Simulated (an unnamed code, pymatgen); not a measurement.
# From a powder pattern to the unit cell

A single-phase powder gives the lines below with neutrons of λ = 1.594 Å (absorption by Ir left out). It contains Ir, Fe, Ca and H.

Calculated pattern (pymatgen): kinematic powder neutron diffraction, constant wavelength, bound coherent scattering lengths of natural elements, Lorentz factor 1/(sin² θ cos θ), nuclear scattering alone, isotropic B of 0.39 Å² (Ir), 0.51 Å² (Fe), 0.77 Å² (Ca) and 1.06 Å² (H). In this Laue class inequivalent planes fall at the same angle; a line is named by one strong member, which may differ between radiations. Listed are lines of intensity 1 or more between 10° and 75°.

2θ in degrees (relative intensity): 20.159 (57), 27.173 (9.2), 34.068 (100), 40.979 (26), 48.018 (46), 49.865 (24), 52.581 (56), 56.046 (2.5), 60.181 (35), 63.343 (2.0), 64.922 (68), 70.228 (23), 71.731 (13)

Q: What are the crystal system, the lattice parameters and the possible space groups?

The lines index on hexagonal axes, where 1/d² = 4(h² + hk + k²)/(3a²) + l²/c². Least squares over the listed lines gives 4/(3a²) = 0.086875 and 1/c² = 0.048221 Å⁻².

| 2θ (°) | 1/d² obs | hkl | 1/d² calc |
| --- | --- | --- | --- |
| 20.159 | 0.04822 | 001 | 0.04822 |
| 27.173 | 0.08688 | 100 | 0.08688 |
| 34.068 | 0.13509 | 101 | 0.13510 |
| 40.979 | 0.19289 | 002 | 0.19289 |
| 48.018 | 0.26063 | 110 | 0.26063 |
| 49.865 | 0.27976 | 012 | 0.27976 |
| 52.581 | 0.30884 | 111 | 0.30885 |
| 56.046 | 0.34750 | 200 | 0.34750 |
| 60.181 | 0.39573 | 201 | 0.39572 |
| 63.343 | 0.43399 | 003 | 0.43399 |
| 64.922 | 0.45351 | 112 | 0.45351 |
| 70.228 | 0.52087 | 013 | 0.52087 |
| 71.731 | 0.54039 | 202 | 0.54039 |

Cell: a = 3.9176 Å, c = 4.5539 Å; volume 60.5 Å³.

In the true structure no condition holds for general hkl: the lattice is primitive. The space group sets no further condition on zones or rows. Absences alone leave P3, P-3, P312, P321, P3m1, P31m, P-31m, P-3m1, P6, P-6, P6/m, P622, P6mm, P-6m2, P-62m and P6/mmm; intensities must choose among them.

The lines alone don't give the cell's content. In the model, 1 formula unit of CaFeHIr fills the cell, 15.1 Å³ a site, density 7.93 g/cm³.

The pattern was computed from this structure, CaFeHIr, P3m1 (no. 156):

| site | atom | x | y | z |
| --- | --- | --- | --- | --- |
| 1a | Ir | 0 | 0 | 0.5112 |
| 1b | Fe | 1/3 | 2/3 | 0.5754 |
| 1c | Ca | 2/3 | 1/3 | 0.0367 |
| 1b | H | 1/3 | 2/3 | 0.9119 |

The structure is made up (other elements in a known structure type) and was relaxed with DFT (PBEsol) in that symmetry; it need not be stable.

Measured cost of the runs behind these results (CaFeHIr), all on 4 threads of Arm Neoverse V2, shared host:

| program | run | level | atoms | k-mesh | cutoff | wall time |
| --- | --- | --- | --- | --- | --- | --- |
| pymatgen | neutron powder pattern | – | – | – | – | 1.4 s |
| unnamed code | cell relaxation | PBEsol, spin-polarised | 4 | 8×8×6 | 420 eV | 49 s |

[A formula made up here can match a known compound.]
